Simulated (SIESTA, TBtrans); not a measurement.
## 17 atomic layers of GaSb(001), Sb-terminated, between W(100) leads (relaxed at zero bias, lead layers held): electron transport

Aim: how much does the transmission of 17 atomic layers of GaSb(001), Sb-terminated, between W(100) leads (relaxed at zero bias, lead layers held) hang on the level of theory, and what does each level cost? The current runs along the third cell vector; the first and last atoms are layers of the leads.

Calculated with SIESTA 5.4.2 and TBtrans 5.4.2; PBE, numerical atomic orbitals (DZP), PseudoDojo norm-conserving files converted to PSML; other levels are named step by step, in the first sound run; inputs show where later runs differ.

Most raw output is cut from this account.

## Step 1: Set-up

The cell holds 43 atoms: 26 W, 9 Sb and 8 Ga. Cell: a = 4.497 Å, b = 4.497 Å, c = 47.695 Å, α = 90.0°, β = 90.0°, γ = 90.0°. Regions: left electrode layer, 8 atoms (8 W); scattering region, 27 atoms (10 W, 9 Sb and 8 Ga); right electrode layer, 8 atoms (8 W). The structure's axis is c.

## Step 2: Relaxation with the leads held

Contact distances set the coupling to the leads, so they are relaxed before any transport step; the lead layers are held so that they stay copies of the electrode cell.

Contents of RELAX.fdf:

```
SystemLabel RELAX
NumberOfAtoms 43
NumberOfSpecies 3
%block ChemicalSpeciesLabel
  1 74 W
  2 51 Sb
  3 31 Ga
%endblock ChemicalSpeciesLabel
LatticeConstant 1.0 Ang
%block LatticeVectors
  4.497199 0.000000 0.000000
  0.000000 4.497199 0.000000
  0.000000 0.000000 47.694821
%endblock LatticeVectors
AtomicCoordinatesFormat Ang
%block AtomicCoordinatesAndAtomicSpecies
  0.000000 0.000000 0.795000 1
  2.248600 2.248600 0.795000 1
  2.248600 0.000000 2.385000 1
  0.000000 2.248600 2.385000 1
  0.000000 0.000000 3.975000 1
  2.248600 2.248600 3.975000 1
  2.248600 0.000000 5.565000 1
  0.000000 2.248600 5.565000 1
  0.000000 0.000000 7.155000 1
  2.248600 2.248600 7.155000 1
  2.248600 0.000000 8.745000 1
  0.000000 2.248600 8.745000 1
  0.000000 0.000000 10.864410 2
  2.248600 0.000000 12.387910 3
  2.248600 2.248600 13.911410 2
  0.000000 2.248600 15.434910 3
  0.000000 0.000000 16.958410 2
  2.248600 0.000000 18.481910 3
  2.248600 2.248600 20.005410 2
  0.000000 2.248600 21.528910 3
  0.000000 0.000000 23.052410 2
  2.248600 0.000000 24.575910 3
  2.248600 2.248600 26.099410 2
  0.000000 2.248600 27.622910 3
  0.000000 0.000000 29.146410 2
  2.248600 0.000000 30.669910 3
  2.248600 2.248600 32.193410 2
  0.000000 2.248600 33.716910 3
  0.000000 0.000000 35.240410 2
  2.248600 0.000000 37.359821 1
  0.000000 2.248600 37.359821 1
  0.000000 0.000000 38.949821 1
  2.248600 2.248600 38.949821 1
  2.248600 0.000000 40.539821 1
  0.000000 2.248600 40.539821 1
  0.000000 0.000000 42.129821 1
  2.248600 2.248600 42.129821 1
  2.248600 0.000000 43.719821 1
  0.000000 2.248600 43.719821 1
  0.000000 0.000000 45.309821 1
  2.248600 2.248600 45.309821 1
  2.248600 0.000000 46.899821 1
  0.000000 2.248600 46.899821 1
%endblock AtomicCoordinatesAndAtomicSpecies
XC.Functional GGA
XC.Authors PBE
PAO.BasisSize DZP
PAO.EnergyShift 0.01 Ry
PAO.SplitNorm 0.15
Mesh.Cutoff 200 Ry
ElectronicTemperature 1200 K
Spin non-polarized
MaxSCFIterations 100
SCF.MustConverge false
SCF.DM.Tolerance 0.001
SCF.H.Tolerance 0.01 eV
SCF.Mixer.Method Pulay
SCF.Mixer.Weight 0.1
SCF.Mixer.History 8
WriteMullikenPop 1
%block kgrid.MonkhorstPack
  3 0 0 0.0
  0 3 0 0.0
  0 0 1 0.0
%endblock kgrid.MonkhorstPack
MD.TypeOfRun Broyden
MD.Steps 14
MD.MaxForceTol 0.1 eV/Ang
MD.MaxDispl 0.15 Ang
Geometry.Must.Converge false
WriteForces true
WriteMDXmol true
%block Geometry.Constraints
  atom [1 -- 8]
  atom [36 -- 43]
%endblock Geometry.Constraints
```

The run is started by

```console
$ OMP_NUM_THREADS=1 mpirun -n 4 siesta RELAX.fdf > relax.out
```

It took 18 min on 4 MPI ranks of Arm Neoverse V1, shared host; peak memory 1.4 GiB.

Relaxation path:

```csv
step,energy less that of the first step (eV)
1,0.0000
2,-0.2457
3,-0.7693
4,-0.9353
5,-0.9685
6,-1.0174
7,-1.0396
8,-1.0523
9,-1.0647
10,-1.0576
```

The atoms that moved most (Å):

| atom | dx | dy | dz | length |
| --- | --- | --- | --- | --- |
| Sb13 | 0.000 | 0.000 | -0.417 | 0.417 |
| Sb29 | 0.000 | 0.000 | 0.415 | 0.415 |
| Ga14 | 0.000 | 0.000 | -0.079 | 0.079 |
| Ga28 | 0.000 | 0.000 | 0.077 | 0.077 |
| W30 | 0.000 | 0.000 | 0.068 | 0.068 |
| W12 | 0.000 | 0.000 | -0.064 | 0.064 |
| Sb27 | 0.000 | 0.000 | 0.053 | 0.053 |
| Sb15 | 0.000 | 0.000 | -0.052 | 0.052 |

Numbers from this step:

- free energy: -92544.6866 eV
- Fermi energy: -3.414 eV
- orbitals: 800
- largest force component on a free atom: 0.06902 eV/Å
- geometry steps: 11

The path lists 10 of the run's 11 geometries; the energy of the last one is missing from the table. From the first geometry to the last the energy changes by -1.07 eV.

## Step 3: One principal layer of the lead

This step: PBE, numerical atomic orbitals (DZP), PseudoDojo norm-conserving files converted to PSML; periodic bulk run (SIESTA 5.4.2).

System of this step: principal layer of the lead. The cell holds 8 atoms: 8 W. Cell: a = 4.497 Å, b = 4.497 Å, c = 6.360 Å, α = 90.0°, β = 90.0°, γ = 90.0°. The structure's axis is c.

First the electrode alone: a periodic run of one principal layer, saved for the self-energies. Its Fermi level is the reference for all that follows.

Contents of ELEC.fdf:

```
SystemLabel ELEC
NumberOfAtoms 8
NumberOfSpecies 3
%block ChemicalSpeciesLabel
  1 74 W
  2 51 Sb
  3 31 Ga
%endblock ChemicalSpeciesLabel
LatticeConstant 1.0 Ang
%block LatticeVectors
  4.497199 0.000000 0.000000
  0.000000 4.497199 0.000000
  0.000000 0.000000 6.360000
%endblock LatticeVectors
AtomicCoordinatesFormat Ang
%block AtomicCoordinatesAndAtomicSpecies
  0.000000 0.000000 0.795000 1
  2.248600 2.248600 0.795000 1
  2.248600 0.000000 2.385000 1
  0.000000 2.248600 2.385000 1
  0.000000 0.000000 3.975000 1
  2.248600 2.248600 3.975000 1
  2.248600 0.000000 5.565000 1
  0.000000 2.248600 5.565000 1
%endblock AtomicCoordinatesAndAtomicSpecies
XC.Functional GGA
XC.Authors PBE
PAO.BasisSize DZP
PAO.EnergyShift 0.01 Ry
PAO.SplitNorm 0.15
Mesh.Cutoff 300 Ry
ElectronicTemperature 300 K
Spin non-polarized
MaxSCFIterations 200
SCF.MustConverge true
SCF.DM.Tolerance 0.0001
SCF.H.Tolerance 0.001 eV
SCF.Mixer.Method Pulay
SCF.Mixer.Weight 0.05
SCF.Mixer.History 10
WriteMullikenPop 1
%block kgrid.MonkhorstPack
  6 0 0 0.0
  0 6 0 0.0
  0 0 16 0.0
%endblock kgrid.MonkhorstPack
Diag.ParallelOverK true
TS.HS.Save true
TS.DE.Save true
```

The run is started by

```console
$ OMP_NUM_THREADS=1 mpirun -n 4 siesta ELEC.fdf > periodic.lead.out
```

The job ended after 26 s (4 MPI ranks; peak memory 0.88 GiB).

This step gave:

- free energy: -16505.7002 eV
- Fermi energy: -2.968 eV
- orbitals: 152
- largest coupling past the next principal layer: 0 eV

SIESTA lists orbital radii in bohr. The longest on the lead's atoms, 6.68 bohr, is 3.54 Å, so two such orbitals overlap up to 7.07 Å; the nearest atoms of layers two apart are 8.26 Å apart. The projectors of the pseudopotentials let the Hamiltonian reach a little farther than the overlap.

The open system couples each principal layer to its neighbours alone. The stored Hamiltonian has no element past the next layer.

## Step 4: The junction at zero bias, case PBE, DZP, periodic

This step: PBE, numerical atomic orbitals (DZP), PseudoDojo norm-conserving files converted to PSML; periodic run of the junction (SIESTA 5.4.2).

System of this step: 17 atomic layers of GaSb(001), Sb-terminated, between W(100) leads as built, then relaxed. The cell holds 43 atoms: 26 W, 9 Sb and 8 Ga. Cell: a = 4.497 Å, b = 4.497 Å, c = 47.695 Å, α = 90.0°, β = 90.0°, γ = 90.0°. Regions: left electrode layer, 8 atoms (8 W); scattering region, 27 atoms (10 W, 9 Sb and 8 Ga); right electrode layer, 8 atoms (8 W). The structure's axis is c.

The junction runs as a periodic cell, and its Hamiltonian is saved for the transmission.

Contents of DEV.fdf:

```
SystemLabel DEV
NumberOfAtoms 43
NumberOfSpecies 3
%block ChemicalSpeciesLabel
  1 74 W
  2 51 Sb
  3 31 Ga
%endblock ChemicalSpeciesLabel
LatticeConstant 1.0 Ang
%block LatticeVectors
  4.497199 0.000000 0.000000
  0.000000 4.497199 0.000000
  0.000000 0.000000 47.694821
%endblock LatticeVectors
AtomicCoordinatesFormat Ang
%block AtomicCoordinatesAndAtomicSpecies
  0.000000 0.000000 0.795000 1
  2.248600 2.248600 0.795000 1
  2.248600 0.000000 2.385000 1
  0.000000 2.248600 2.385000 1
  0.000000 0.000000 3.975000 1
  2.248600 2.248600 3.975000 1
  2.248600 0.000000 5.565000 1
  0.000000 2.248600 5.565000 1
  0.000002 0.000002 7.149343 1
  2.248598 2.248598 7.206147 1
  2.248601 0.000003 8.695449 1
  0.000003 2.248601 8.680535 1
  0.000000 0.000000 10.447028 2
  2.248600 0.000000 12.309312 3
  2.248600 2.248600 13.858928 2
  0.000000 2.248600 15.442337 3
  0.000000 0.000000 16.969462 2
  2.248600 0.000000 18.495180 3
  2.248599 2.248600 20.009584 2
  -0.000000 2.248600 21.531621 3
  0.000000 0.000000 23.052614 2
  2.248600 0.000000 24.573337 3
  2.248600 2.248600 26.094986 2
  0.000001 2.248600 27.609203 3
  0.000000 0.000000 29.135389 2
  2.248600 0.000000 30.662889 3
  2.248600 2.248600 32.245975 2
  0.000000 2.248600 33.793830 3
  0.000000 0.000000 35.655145 2
  2.248600 0.000000 37.427511 1
  0.000000 2.248600 37.410568 1
  0.000001 0.000001 38.957879 1
  2.248600 2.248600 38.900358 1
  2.248600 0.000001 40.548812 1
  0.000001 2.248600 40.553495 1
  0.000000 0.000000 42.129821 1
  2.248600 2.248600 42.129821 1
  2.248600 0.000000 43.719821 1
  0.000000 2.248600 43.719821 1
  0.000000 0.000000 45.309821 1
  2.248600 2.248600 45.309821 1
  2.248600 0.000000 46.899821 1
  0.000000 2.248600 46.899821 1
%endblock AtomicCoordinatesAndAtomicSpecies
XC.Functional GGA
XC.Authors PBE
PAO.BasisSize DZP
PAO.EnergyShift 0.01 Ry
PAO.SplitNorm 0.15
Mesh.Cutoff 300 Ry
ElectronicTemperature 300 K
Spin non-polarized
MaxSCFIterations 200
SCF.MustConverge true
SCF.DM.Tolerance 0.0001
SCF.H.Tolerance 0.001 eV
SCF.Mixer.Method Pulay
SCF.Mixer.Weight 0.05
SCF.Mixer.History 10
WriteMullikenPop 1
%block kgrid.MonkhorstPack
  6 0 0 0.0
  0 6 0 0.0
  0 0 2 0.0
%endblock kgrid.MonkhorstPack
%block TS.Elecs
  Left
  Right
%endblock TS.Elecs
%block TS.Elec.Left
  HS ELEC.TSHS
  DM-init bulk
  chemical-potential Left
  semi-inf-direction -A3
  electrode-position 1
  bulk true
  Eta 0.0001 eV
  Out-of-core true
  tbt.Out-of-core false
%endblock TS.Elec.Left
%block TS.Elec.Right
  HS ELEC.TSHS
  DM-init bulk
  chemical-potential Right
  semi-inf-direction +A3
  electrode-position end -1
  bulk true
  Eta 0.0001 eV
  Out-of-core true
  tbt.Out-of-core false
%endblock TS.Elec.Right
%block TS.ChemPots
  Left
  Right
%endblock TS.ChemPots
%block TS.ChemPot.Left
  mu V/2
  contour.eq
    begin
      C-Left
      T-Left
    end
%endblock TS.ChemPot.Left
%block TS.Contour.C-Left
  part circle
  from -100.0 eV + V/2 to -10 kT + V/2
  points 40
  method g-legendre
%endblock TS.Contour.C-Left
%block TS.Contour.T-Left
  part tail
  from prev to inf
  points 10
  method g-fermi
%endblock TS.Contour.T-Left
%block TS.ChemPot.Right
  mu -V/2
  contour.eq
    begin
      C-Right
      T-Right
    end
%endblock TS.ChemPot.Right
%block TS.Contour.C-Right
  part circle
  from -100.0 eV - V/2 to -10 kT - V/2
  points 40
  method g-legendre
%endblock TS.Contour.C-Right
%block TS.Contour.T-Right
  part tail
  from prev to inf
  points 10
  method g-fermi
%endblock TS.Contour.T-Right
TS.Elecs.Neglect.Principal true
TS.Contours.Eq.Pole 2.5 eV
%block TS.Contours.nEq
  neq
%endblock TS.Contours.nEq
%block TS.Contour.nEq.neq
  part line
  from -|V|/2 - 5 kT to |V|/2 + 5 kT
  delta 0.02 eV
  method mid-rule
%endblock TS.Contour.nEq.neq
Diag.ParallelOverK true
SaveElectrostaticPotential true
DM.UseSaveDM true
SolutionMethod diagon
TS.HS.Save true
```

The run is started by

```console
$ OMP_NUM_THREADS=1 mpirun -n 4 siesta DEV.fdf > periodic.scf0.out
```

Wall time 15 min (4 MPI ranks); peak memory 2 GiB.

This step gave:

| Quantity | Value |
| --- | --- |
| free energy | -92545.5303 eV |
| Fermi energy | -3.368 eV |
| orbitals | 800 |
| lead step | 0.05069 eV |

This run is periodic; the leads' self-energies come in only at the next step. Counted from each run's Fermi level, the end layer's on-site energies lie 0.051 eV from those of the bulk electrode, a step that scatters a little. The largest force on an atom between the electrode layers is 0.35 eV/Å.

## Step 5: T(E) at 0 V, case PBE, DZP, periodic

This step: PBE, numerical atomic orbitals (DZP), PseudoDojo norm-conserving files converted to PSML; Hamiltonian of the periodic cell between leads' self-energies (TBtrans 5.4.2).

T(E) comes from the Green function of the saved Hamiltonian with both leads attached, energy by energy.

Contents of TBT.fdf:

```
TS.Voltage 0 eV
TBT.HS DEV.TSHS
%block TBT.k
  12 0 0 0.0
  0 12 0 0.0
  0 0 1 0.0
%endblock TBT.k
%block TBT.Contour.line
  from -1.02 eV to 1.02 eV
  delta 0.04 eV
  method mid-rule
%endblock TBT.Contour.line
TBT.T.Bulk true
TBT.DOS.Gf true
TBT.T.Eig 0
TBT.Elecs.Eta 0.0001 eV
%include DEV.fdf
```

The run is started by

```console
$ OMP_NUM_THREADS=1 mpirun -n 4 tbtrans TBT.fdf > periodic.tbt0.out
```

It took 6.8 min on 4 MPI ranks; peak memory 0.29 GiB.

Numbers from this step:

```yaml
transmission_at_the_fermi_level: 0.04145
open_channels_of_the_lead: 2.568
conductance: 0.04571 G₀
conductance_per_area: 1.75e13 S/m²
```

One spin. The transmission by energy, zero at the Fermi level:

```
energy (eV)  transmission
     -1.000        0.0666
     -0.920         0.135
     -0.800        0.0494
     -0.720        0.0461
     -0.600        0.0278
     -0.520        0.0550
     -0.480         0.111
     -0.440         0.107
     -0.320        0.0262
     -0.240        0.0276
     -0.160        0.0446
     -0.040        0.0618
      0.000        0.0414
      0.040        0.0333
      0.160        0.0252
      0.240        0.0379
      0.320        0.0307
      0.440        0.0489
      0.520        0.0841
      0.600         0.155
      0.720         0.116
      0.800         0.191
      0.920         0.181
      1.000         0.169
```

At the mean Fermi level; k in fractions of b1, b2. Transmission by k, the first 40 of 74 rows:

```csv
k1,k2,weight,t
-0.4167,0,0.01389,0.003641
-0.3333,0,0.01389,0.01926
-0.25,0,0.01389,0.07272
-0.1667,0,0.01389,0.3813
-0.08333,0,0.01389,0.6298
0,0,0.006944,5.17e-4
0.5,0,0.006944,2.19e-7
-0.4167,0.08333,0.01389,8.25e-5
-0.3333,0.08333,0.01389,0.009898
-0.25,0.08333,0.01389,0.02145
-0.1667,0.08333,0.01389,9.89e-4
-0.08333,0.08333,0.01389,0.3126
0,0.08333,0.01389,0.6253
0.08333,0.08333,0.01389,0.3126
0.1667,0.08333,0.01389,9.89e-4
0.25,0.08333,0.01389,0.02145
0.3333,0.08333,0.01389,0.009898
0.4167,0.08333,0.01389,8.25e-5
0.5,0.08333,0.01389,1.54e-9
-0.4167,0.1667,0.01389,8.56e-6
-0.3333,0.1667,0.01389,2.77e-7
-0.25,0.1667,0.01389,4.93e-5
-0.1667,0.1667,0.01389,0.02401
-0.08333,0.1667,0.01389,9.74e-4
0,0.1667,0.01389,0.3431
0.08333,0.1667,0.01389,9.74e-4
0.1667,0.1667,0.01389,0.02401
0.25,0.1667,0.01389,4.93e-5
0.3333,0.1667,0.01389,2.77e-7
0.4167,0.1667,0.01389,8.56e-6
0.5,0.1667,0.01389,9.64e-13
-0.4167,0.25,0.01389,3.01e-6
-0.3333,0.25,0.01389,1.93e-5
-0.25,0.25,0.01389,4.89e-8
-0.1667,0.25,0.01389,1.08e-4
-0.08333,0.25,0.01389,0.02287
0,0.25,0.01389,0.08329
0.08333,0.25,0.01389,0.02287
0.1667,0.25,0.01389,1.08e-4
0.25,0.25,0.01389,4.89e-8
```

Mulliken DOS an atom, one spin over height of the atomic layer and energy from the Fermi level.

Ten even steps from '0' (0.01 states/eV) to '9' (2.37 states/eV), each cell a mean:
```
2100100000000000100117
1110100000000000101115
1100000000000000000116
1100000000000000000118
1100000000000000000114
1100000000000000000103
1100000000000000000103
0100000000000000000102
1210000000000000000102
0100000000000000001202
1200000000000000000202
1200000000000000001202
1210000000000000001202
1200000000000000011312
1310000000000000000202
2921100000000000024934
1200000000000000011512
1200000000000000000312
1200000000000000000213
2200000000000000000112
1100000000000000000112
1100000000000000000112
```
Columns: height of the atomic layer (Å) from 7.18 to 40.6 (not evenly spaced); rows upwards: energy from the Fermi level (eV) from -1 to 1.

One spin. Table of open channels of the lead by energy, zero at the Fermi level:

energy (eV), open channels of the lead and a bar from the least value:
```
   -1.000       2.68 #####
   -0.920       2.73 ######
   -0.800       2.54 ####
   -0.720       2.49 ###
   -0.600       2.43 ##
   -0.520       2.49 ###
   -0.440       2.35 #
   -0.320       2.24 
   -0.240       2.29 #
   -0.160       2.37 ##
   -0.040       2.33 #
    0.000       2.57 ####
    0.040       2.60 ####
    0.160       2.85 #######
    0.240       2.93 ########
    0.320       3.21 ############
    0.440       3.60 #################
    0.520       3.62 #################
    0.600       3.73 ##################
    0.720       4.22 ########################
    0.800       4.44 ###########################
    0.920       4.64 #############################
    1.000       4.69 ##############################
```

One spin; device region. Density of states, device against energy, zero at the Fermi level; read off at these points:

```csv
energy (eV),"density of states, device (states/eV)"
-1.000,4.53
-0.920,6.10
-0.800,4.85
-0.760,7.93
-0.720,5.35
-0.600,6.07
-0.520,7.18
-0.440,17.1
-0.400,21.3
-0.320,6.61
-0.240,5.54
-0.200,9.92
-0.160,5.88
-0.040,7.67
0.000,5.03
0.040,5.64
0.160,4.35
0.240,6.54
0.320,4.58
0.440,5.44
0.520,5.43
0.600,7.61
0.720,10.7
0.800,8.31
0.920,9.92
1.000,11.3
```

The conductance is 0.0457 G0. That is a thermal mean; T at the Fermi level itself gives 0.0414 G0, and T(E) is not smooth near it. The layers next to the electrodes carry up to 2.8 times the density of states of their neighbours, as a mean over the energy window, which a clean join to the bulk electrodes would not give, so these densities of states aren't the junction's own. In two junctions of this kind that were run again with their own Hamiltonian in the electrode layers, the excess vanished and the conductance moved by 4 and 5 % (one of them with a smaller broadening too); single k-points can move more. By hand: With G0 = 2e²/h = 77.48 µS, G = 0.0457 × 77.48 µS = 3.54 µS, a resistance of 282 kΩ a cell. Per area that is a resistance of 0.0571 Ω µm². The largest transmission lies at k = (-0.08, 0.00), 0.63.

## Step 6: Self-consistent junction, 0 V, case basis SZP

This step: PBE, numerical atomic orbitals (SZP), PseudoDojo norm-conserving files converted to PSML; periodic run of the junction (SIESTA 5.4.2).

Changed here: basis SZP. A smaller basis is cheaper as a rule and a larger one more complete; the conductance shows what that is worth. The electrode was run again at this level first.

DEV.fdf: that of step 4 with these lines changed.

```diff
@@ -62,3 +62,3 @@
 XC.Authors PBE
-PAO.BasisSize DZP
+PAO.BasisSize SZP
 PAO.EnergyShift 0.01 Ry
```

The run is started by

```console
$ OMP_NUM_THREADS=1 mpirun -n 4 siesta DEV.fdf > szp.scf0.out
```

Elapsed: 6.1 min, on 4 MPI ranks; peak memory 1.6 GiB.

This step gave:

| Item | Value |
| --- | --- |
| free energy | -92537.6529 eV |
| Fermi energy | -3.364 eV |
| orbitals | 576 |
| lead step | 0.05198 eV |

Counted from each run's Fermi level, the end layer's on-site energies lie 0.052 eV from those of the bulk electrode, a step that scatters a little. The largest force on an atom between the electrode layers is 0.43 eV/Å.

[end of part 1 of 2]

[Logs are printed without paths, hosts, clocks, repeated set-up lines and the standing remarks that a program may print on its own settings, such as how far it seeks lower states.]

[Hosts, paths, dates, database ids (printed as entryN), source tags and the programs' standing remarks are cut or masked in the printed files.]
